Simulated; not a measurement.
**Magnetic starts on CuS in the rock-salt structure**

Aim: find out whether CuS in the rock-salt structure keeps magnetic moments.

Program: an electronic-structure code. Level of theory: PBE with U = 5.7 eV on Cu d, ortho-atomic projectors; plane waves, U on orthogonalised atomic orbitals unless named otherwise, collinear spin, no spin–orbit coupling. Results are calculated unless marked as measured.

Report form: the programs' logs are mostly left out.

### Step 1. Set-up

It takes space group Fm-3m (No. 225, cubic). The conventional cell has a = 4.916 Å, b = 4.916 Å, c = 4.916 Å, α = 90.00°, β = 90.00°, γ = 90.00°. Nearest to Cu lie 6 S at 2.46 Å. S has 6 Cu at 2.46 Å nearest. rocksalt prototype, lattice guessed from radii. Farther neighbours and most contacts between anions are not listed.

This cell was built for the study (rocksalt prototype, lattice guessed from radii), not taken from an experiment; the compound need not form in this structure.

The cell was relaxed beforehand under PBE with U = 4.8 eV on Cu d, ortho-atomic projectors, from parallel moments.

### Step 2. Which atoms carry moments

One run in the crystal's own cell, under PBE with U = 5.7 eV on Cu d, ortho-atomic projectors, shows which elements keep a moment. Transition or f elements with 0.3 μB or more enter the spin model; moments induced on other atoms do not.

Input file input.yaml:

```yaml
crystal:
  lattice:
    - [0.0, 2.457928543, 2.457928543]
    - [2.457928543, 0.0, 2.457928543]
    - [2.457928543, 2.457928543, 0.0]
  atoms:
    - { symbol: Cu, position: [0.0, 0.0, 0.0], spin: 1.0 }
    - { symbol: S, position: [0.5, 0.5, 0.5] }
magnetization:
  spin_polarized: true
kpoints:
  mp_grid: { grid: [9, 9, 9] }
hamiltonian:
  xc: pbe
  hubbard:
    sites: [{ species: Cu, l: d, u_eff: 5.7 }]
    projectors: ortho-atomic
scf:
  occupations: { method: fermi_dirac, width: 0.05 }
output:
  eigenvalues: true
```

Command:

```bash
dft run input.yaml --threads 4 --pin off --max-ram 8192MiB --backend cpu --events-out ev --progress --plain --runs-dir out
```

Run time: 1.1 s. Hardware: 4 threads of Arm Neoverse V1, shared host; peak memory 0.29 GiB.

No atom keeps a moment above 0.05 μB.

The run ends non-magnetic; no element reaches 0.3 μB.

### Step 3. Parallel start

The parallel start is run again with a narrower occupation width, which is kinder to small moments.

Changes to input.yaml since step 2:

```diff
@@ -18,3 +18,3 @@
 scf:
-  occupations: { method: fermi_dirac, width: 0.05 }
+  occupations: { method: fermi_dirac, width: 0.04 }
 output:
```

Run time: 1.1 s. Hardware: 4 threads; peak memory 0.29 GiB.

No atom keeps a moment above 0.05 μB.

The run ends non-magnetic.

### Step 4. Compensated q=(0,1/2,1/2) +− start

Some crystals lose a parallel moment but keep an opposed one, so this pattern is tried.

input.yaml, the sections that differ from step 3:

```yaml
crystal:
  lattice:
    - [0.0, 2.457928543, 2.457928543]
    - [4.915857086, 0.0, 4.915857086]
    - [4.915857086, 2.457928543, 2.457928543]
  atoms:
    - { symbol: Cu, position: [0.0, 0.0, 0.0], spin: 1.0 }
    - { symbol: Cu, position: [0.0, 0.5, 0.0], spin: -1.0 }
    - { symbol: S, position: [0.5, 0.0, 0.5] }
    - { symbol: S, position: [0.5, 0.5, 0.5] }
output:
  eigenvalues: true
  write_density: true
  write_potential: true
  elf: true
  volumetric_format: npy
# magnetization, kpoints, hamiltonian, scf: as in step 3
```

Elapsed: 4 s, on 4 threads; peak memory 0.54 GiB.

No atom keeps a moment above 0.05 μB.

The run ends non-magnetic.

### Step 5. Compensated q=(0,0,1/2) +− start

This run holds the same structure in another cell (b 6.952 → 3.476 Å, c 6.021 → 6.952 Å, α 30.0 → 60.0°, β 54.7 → 60.0°).

input.yaml, the sections that differ from step 4:

```yaml
crystal:
  lattice:
    - [0.0, 2.457928543, 2.457928543]
    - [2.457928543, 0.0, 2.457928543]
    - [4.915857086, 4.915857086, 0.0]
  atoms:
    - { symbol: Cu, position: [0.0, 0.0, 0.0], spin: 1.0 }
    - { symbol: Cu, position: [0.0, 0.0, 0.5], spin: -1.0 }
    - { symbol: S, position: [0.5, 0.5, 0.25] }
    - { symbol: S, position: [0.5, 0.5, 0.75] }
kpoints:
  mp_grid: { grid: [10, 10, 5] }
output:
  eigenvalues: true
# magnetization, hamiltonian, scf: as in step 4
```

The job ended after 2.5 s (4 threads; peak memory 0.47 GiB; 9.1 s of CPU time).

No atom keeps a moment above 0.05 μB.

The run ends non-magnetic.

### Step 6. What came out

```yaml
start_parallel: non-magnetic
start_compensated_q_0_1_over_2_1_over_2: non-magnetic
start_compensated_q_0_0_1_over_2: non-magnetic
```

What this shows: CuS in the rock-salt structure keeps no moment at this level from any start that finished. In an undistorted cell degenerate orbitals stay equally filled, which can quench a moment that a distorted cell would keep. The cell was built from a prototype and relaxed; a distortion that needs a larger cell, or another structure that the compound may prefer, is not captured.

[Logs and program files are shortened in this print: banners, set-up blocks, solver, clock and traceback lines can be left out without a mark of their own.]

[Logs are printed without paths, hosts, clocks, repeated set-up lines and the standing remarks that a program may print on its own settings, such as how far it seeks lower states.]

[Hosts, paths, dates, database ids (printed as entryN), source tags and the programs' standing remarks are cut or masked in the printed files.]

[Where a cell is said to come from a database of computed structures, the database is the Materials Project.]
